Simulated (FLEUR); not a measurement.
## Mn3SnN: which magnetic order is lowest

A self-consistent run ends on one state, which hangs on the start. Several orders of Mn3SnN are started in FLEUR and their energies compared.

Method: PBEsol; all-electron FLAPW, Dirac cores, scalar-relativistic bands, in FLEUR MaX-R8.1.

## 1. Starting point

It takes space group Pm-3m (No. 221, cubic). The conventional cell has a = 4.060 Å, b = 4.060 Å, c = 4.060 Å, α = 90.00°, β = 90.00°, γ = 90.00°. Nearest to Mn lie 2 N at 2.03 Å. Sn has 12 Mn at 2.87 Å nearest. Nearest to N lie 6 Mn at 2.03 Å. Farther neighbours and most contacts between anions are not listed.

As a file:

```xyz
5
Lattice="4.0600 0.0000 0.0000 0.0000 4.0600 0.0000 0.0000 0.0000 4.0600" Properties=species:S:1:pos:R:3 pbc="T T T"
Mn    0.0000    2.0300    2.0300
Mn    2.0300    0.0000    2.0300
Mn    2.0300    2.0300    0.0000
Sn    0.0000    0.0000    0.0000
N     2.0300    2.0300    2.0300
```

## 2. Run 1 (ferro +++)

The parallel start is the test of whether parallel moments hold.

inpgen writes inp.xml from crystal.txt; cutoffs, mixing, functional, smearing and local orbitals are then set in the file. The k list default-1 (kpts.xml, not shown) is a Γ-centred 8×8×8 mesh; where the ranks do not divide the number of points, some are split in two of half the weight.

File inp.xml:

```
<?xml version="1.0" encoding="UTF-8" standalone="no"?>
<fleurInput fleurInputVersion="0.39">
   <comment>
      Mn3SnN
   </comment>
   <calculationSetup>
      <cutoffs Kmax="4.4" Gmax="13.2" GmaxXC="13.2" numbands="0"/>
      <scfLoop itmax="90" minDistance="0.00002" maxIterBroyd="15" imix="Anderson" alpha="0.05" precondParam="0.0" spinf="2.0" sdNocoIR="T"/>
      <coreElectrons ctail="T" frcor="F" kcrel="0" coretail_lmax="0"/>
      <xcFunctional name="PBEs" relativisticCorrections="F"/>
      <magnetism jspins="2"/>
      <soc l_soc="F" theta="0.0" phi="0.0" spav="F"/>
      <expertModes spex="0" secvar="F"/>
      <geometryOptimization l_f="F" forcealpha="1.0" forcemix="BFGS" epsdisp="0.00001" epsforce="0.00001"/>
      <ldaU l_linMix="F" mixParam="0.05" spinf="1.0"/>
   </calculationSetup>
   <cell>
      <bzIntegration valenceElectrons="64.0" mode="hist" fermiSmearingEnergy="0.00183747">
         <kPointListSelection listName="default-1"/>
         <xi:include xmlns:xi="http://www.w3.org/2001/XInclude" href="kpts.xml"> </xi:include>
      </bzIntegration>
      <xi:include xmlns:xi="http://www.w3.org/2001/XInclude" href="sym.xml"> </xi:include>
      <bulkLattice scale="1.0">
         <bravaisMatrix>
            <row-1>    7.6722880658759989     0.0000000000000000     0.0000000000000000</row-1>
            <row-2>    0.0000000000000000     7.6722880658759989     0.0000000000000000</row-2>
            <row-3>    0.0000000000000000     0.0000000000000000     7.6722880658759989</row-3>
         </bravaisMatrix>
      </bulkLattice>
   </cell>
   <atomSpecies>
      <species name="Manganese 3.500" element="Mn" atomicNumber="25">
         <mtSphere radius="2.39" gridPoints="791" logIncrement="0.015"/>
         <atomicCutoffs lmax="8" lnonsphr="6"/>
         <electronConfig flipSpins="F">
            <coreConfig>(1s1/2) (2s1/2) (2p1/2) (2p3/2)</coreConfig>
            <valenceConfig>(3s1/2) (3p1/2) (3p3/2) (4s1/2) (3d3/2) (3d5/2)</valenceConfig>
            <stateOccupation state="(3d3/2)" spinUp="1.25" spinDown="0.75"/>
            <stateOccupation state="(3d5/2)" spinUp="3.0" spinDown="0.0"/>
         </electronConfig>
         <energyParameters s="4" p="4" d="3" f="4"/>
         <lo type="SCLO" l="0" n="3" eDeriv="0"/>
         <lo type="SCLO" l="1" n="3" eDeriv="0"/>
      </species>
      <species name="Tin (Sn)" element="Sn" atomicNumber="50">
         <mtSphere radius="2.8" gridPoints="925" logIncrement="0.014"/>
         <atomicCutoffs lmax="10" lnonsphr="8"/>
         <electronConfig flipSpins="F">
            <coreConfig>(1s1/2) (2s1/2) (2p1/2) (2p3/2) (3s1/2) (3p1/2) (3p3/2) (4s1/2) (3d3/2) (3d5/2) (4p1/2) (4p3/2)</coreConfig>
            <valenceConfig>(5s1/2) (4d3/2) (4d5/2) (5p1/2) (5p3/2)</valenceConfig>
            <stateOccupation state="(5p1/2)" spinUp="0.333333" spinDown="0.333333"/>
            <stateOccupation state="(5p3/2)" spinUp="0.666667" spinDown="0.666667"/>
         </electronConfig>
         <energyParameters s="5" p="5" d="5" f="4"/>
         <lo type="SCLO" l="2" n="4" eDeriv="0"/>
      </species>
      <species name="Nitrogen (N)" element="N" atomicNumber="7">
         <mtSphere radius="1.35" gridPoints="447" logIncrement="0.023"/>
         <atomicCutoffs lmax="6" lnonsphr="4"/>
         <electronConfig flipSpins="F">
            <coreConfig>(1s1/2)</coreConfig>
            <valenceConfig>(2s1/2) (2p1/2) (2p3/2)</valenceConfig>
            <stateOccupation state="(2p1/2)" spinUp="0.500000" spinDown="0.500000"/>
            <stateOccupation state="(2p3/2)" spinUp="1.000000" spinDown="1.000000"/>
         </electronConfig>
         <energyParameters s="2" p="2" d="3" f="4"/>
      </species>
   </atomSpecies>
   <atomGroups>
      <atomGroup species="Manganese 3.500">
         <relPos label="                   1">.0000000000 1.000/2.000 1.000/2.000</relPos>
         <relPos label="                   2">1.000/2.000 .0000000000 1.000/2.000</relPos>
         <relPos label="                   3">1.000/2.000 1.000/2.000 .0000000000</relPos>
         <force calculate="T" relaxXYZ="TTT"/>
      </atomGroup>
      <atomGroup species="Tin (Sn)">
         <relPos label="                   4">.0000000000 .0000000000 .0000000000</relPos>
         <force calculate="T" relaxXYZ="TTT"/>
      </atomGroup>
      <atomGroup species="Nitrogen (N)">
         <relPos label="                   5">1.000/2.000 1.000/2.000 1.000/2.000</relPos>
         <force calculate="T" relaxXYZ="TTT"/>
      </atomGroup>
   </atomGroups>
   <output dos="F" band="F" slice="F">
      <bandDOS minEnergy="-.5*Htr" maxEnergy="0.5*Htr" sigma="0.015" storeEVData="T"/>
      <plotting iplot="0" polar="F">
         <plot TwoD="T" vec1="  1.0  0.0  0.0" vec2="  0.0  1.0  0.0" vec3="  0.0  0.0  1.0" zero="  0.0  0.0  0.0" file="plot"/>
      </plotting>
      <moessbauerParams electricFieldGradient="F" isomerShift="F" coreHyperfine="F" valenceHyperfine="F"/>
   </output>
</fleurInput>
```

File crystal.txt:

```
Mn3SnN
&input film=F cartesian=F /
4.06000000000  0.00000000000  0.00000000000
0.00000000000  4.06000000000  0.00000000000
0.00000000000  0.00000000000  4.06000000000
1.8897261246
1.0 1.0 1.0

5
25 0.00000000000  0.50000000000  0.50000000000 : 3.500
25 0.50000000000  0.00000000000  0.50000000000 : 3.500
25 0.50000000000  0.50000000000  0.00000000000 : 3.500
50 0.00000000000  0.00000000000  0.00000000000
7 0.50000000000  0.50000000000  0.50000000000

&kpt div1=8 div2=8 div3=8 gamma=T /
```

Launch:

```sh
$ OMP_NUM_THREADS=1 inpgen -f crystal.txt > inpgen.log  # inp.xml is then edited as shown
$ OMP_NUM_THREADS=1 mpirun -n 4 fleur_MPI > fleur.log
```

The log of the run:

```text
Welcome to FLEUR        (www.flapw.de)
      MaX-Release 8.1          (www.max-centre.eu)

 ========== k-point set info ==========
 Selected k-point list: default-1
 k-point list type: mesh
 0 x 0 x 0
 Number of k points: 36

 ------------Calculation Setup---------------------------
 Number of MPI-tasks      :            4
 Number of PE/node        :            4
 Number of OMP-threads    :            1
 k-points in parallel     :            4
 pe's per k-point         :            1
 No of k-point loops      :            9
 Eigenvalue solver        :       lapack
 Number of basis functions:          722
 Approximate size of matrices (H+S) per k-point:         0.008 GB
 --------------------------------------------------------
 Iteration:     1   Distance:      18.48650793 me/bohr^3
 Iteration:     2   Distance:      15.76614386 me/bohr^3
 Iteration:     3   Distance:       8.23231093 me/bohr^3
 Iteration:     4   Distance:       6.85888786 me/bohr^3
 Iteration:     5   Distance:       2.72631884 me/bohr^3
 Iteration:     6   Distance:       2.83163414 me/bohr^3
 Iteration:     7   Distance:       2.43803605 me/bohr^3
 Iteration:     8   Distance:       2.07371893 me/bohr^3
 Iteration:     9   Distance:       2.09522183 me/bohr^3
 Iteration:    10   Distance:       1.29093722 me/bohr^3
[... 14 iterations left out ...]
 Iteration:    25   Distance:       0.00124671 me/bohr^3
 Iteration:    26   Distance:       0.00110845 me/bohr^3
 Iteration:    27   Distance:       0.00049856 me/bohr^3
 Iteration:    28   Distance:       0.00019026 me/bohr^3
 Iteration:    29   Distance:       0.00012408 me/bohr^3
 Iteration:    30   Distance:       0.00012010 me/bohr^3
 Iteration:    31   Distance:       0.00008777 me/bohr^3
 Iteration:    32   Distance:       0.00003259 me/bohr^3
 Iteration:    33   Distance:       0.00002241 me/bohr^3
 Iteration:    34   Distance:       0.00001862 me/bohr^3

 ********************************************************************
 Run finished successfully
 Stop message:
   all done
 ********************************************************************

--- out.xml (last complete iteration) ---
<iteration numberForCurrentRun="   34" overallNumber="   34">
         [... left out ...]
         <bandgap value="0.0033684633" units="eV"/>
         <sumValenceSingleParticleEnergies value="-34.1122718709" units="Htr"/>
         <FermiEnergy value="0.4281129959" units="Htr"/>
         <valenceDensity>
            <mtCharges spin="1">
               <mtCharge atomType="1" total="8.3424778" s="1.1564687" p="3.1822885" d="3.9727154" f="0.0231925"/>
               <mtCharge atomType="2" total="6.3647311" s="0.6046689" p="0.6602619" d="5.0574259" f="0.0313644"/>
               <mtCharge atomType="3" total="1.4931823" s="0.5063751" p="0.9786016" d="0.0072793" f="0.0008118"/>
            </mtCharges>
            <mtCharges spin="2">
               <mtCharge atomType="1" total="5.6123845" s="1.1422165" p="3.1747717" d="1.2664170" f="0.0213806"/>
               <mtCharge atomType="2" total="6.5177546" s="0.6160142" p="0.8251635" d="5.0528045" f="0.0195708"/>
               <mtCharge atomType="3" total="1.5532464" s="0.5151356" p="1.0320675" d="0.0056126" f="0.0003934"/>
            </mtCharges>
            <spinDependentCharge spin="1" total="36.0254632" interstitial="3.1401164" mtSpheres="32.8853468"/>
            <spinDependentCharge spin="2" total="27.9745368" interstitial="3.0663822" mtSpheres="24.9081546"/>
            <totalCharge value="64.0000000000"/>
         </valenceDensity>
         [... left out ...]
         <allElectronCharges>
            <spinDependentCharge spin="1" total="70.0254632" interstitial="3.1404078" mtSpheres="66.8850555"/>
            <spinDependentCharge spin="2" total="61.9745368" interstitial="3.0666771" mtSpheres="58.9078597"/>
            <totalCharge value="131.9999999813"/>
         </allElectronCharges>
         <magneticMomentsInMTSpheres units="muBohr">
            <globalMagMoment atomType="1" vec="0.00000   0.00000   2.73009"/>
            <localMagMoment atomType="1" vec="0.00000   0.00000   2.73009"/>
            <globalMagMoment atomType="2" vec="0.00000   0.00000  -0.15302"/>
            <localMagMoment atomType="2" vec="0.00000   0.00000  -0.15302"/>
            <globalMagMoment atomType="3" vec="0.00000   0.00000  -0.06006"/>
            <localMagMoment atomType="3" vec="0.00000   0.00000  -0.06006"/>
         </magneticMomentsInMTSpheres>
         <moessbauerParams unitsHFF="kG" unitsIS="e/bohr^3" unitsEFG="Htr/bohr^2">
         </moessbauerParams>
         <totalEnergy value="    -9703.6200899974" units="Htr">
            <sumOfEigenvalues value="    -5753.7433358167">
               <coreElectrons value="-5719.6310639459"/>
               <valenceElectrons value="-34.1122718709"/>
            </sumOfEigenvalues>
            <densityCoulombPotentialIntegral value="-15402.9266546309"/>
            <densityEffectivePotentialIntegral value="-15826.5392808530"/>
            <chargeDenXCDenIntegral value="-322.9046643638"/>
            <FockExchangeEnergyValence value="0.0000000000"/>
            <FockExchangeEnergyCore value="0.0000000000"/>
            <atomTypeDependentContributions atomType="1">
               <electronNucleiInteractionDifferentMTs value="4142.8253813382"/>
               <MadelungTerm value="-30.7391464444"/>
            </atomTypeDependentContributions>
            <atomTypeDependentContributions atomType="2">
               <electronNucleiInteractionDifferentMTs value="7492.1862753635"/>
               <MadelungTerm value="-20.2110414395"/>
            </atomTypeDependentContributions>
            <atomTypeDependentContributions atomType="3">
               <electronNucleiInteractionDifferentMTs value="60.6276797275"/>
               <MadelungTerm value="-5.4585190413"/>
            </atomTypeDependentContributions>
            <tkbTimesEntropy value="0.0023808955"/>
            <freeEnergy value="-9703.6224708929"/>
            <extrapolationTo0K value="-9703.6212804452"/>
         </totalEnergy>
         <densityConvergence units="me/bohr^3">
            <chargeDensity spin="1" distance="0.0000124007"/>
            <chargeDensity spin="2" distance="0.0000136355"/>
            <overallChargeDensity distance="0.0000182393"/>
            <spinDensity distance="0.0000186208"/>
         </densityConvergence>
      </iteration>
```

It took 2.5 min on 4 MPI ranks of Arm Neoverse V1, shared host; peak memory 0.33 GiB.

Spin moment in the muffin-tin sphere by atom:

```
atom  spin moment in the muffin-tin sphere (μB)
 Mn1                                       2.73
 Mn2                                       2.73
 Mn3                                       2.73
 Sn4                                      -0.15
  N5                                      -0.06
```

Read from the output:

```
free energy                                                       : -264049.0190 eV
program's band gap on this mesh (in a metal only a level spacing) : 0.003368 eV
magnetization                                                     : 8.051 μB
final state                                                       : ferromagnetic, with opposed induced moments
```

After 34 cycles the largest moment stands at 2.73 μB.

(Continued in part 2 of 3.)

[Logs and program files are shortened in this print: banners, set-up blocks, solver, clock and traceback lines can be left out without a mark of their own.]

[Logs are printed without paths, hosts, clocks, repeated set-up lines and the standing remarks that a program may print on its own settings, such as how far it seeks lower states.]

[Hosts, paths, dates, database ids (printed as entryN), source tags and the programs' standing remarks are cut or masked in the printed files.]

[Where a cell is said to come from a database of computed structures, the database is the Materials Project.]
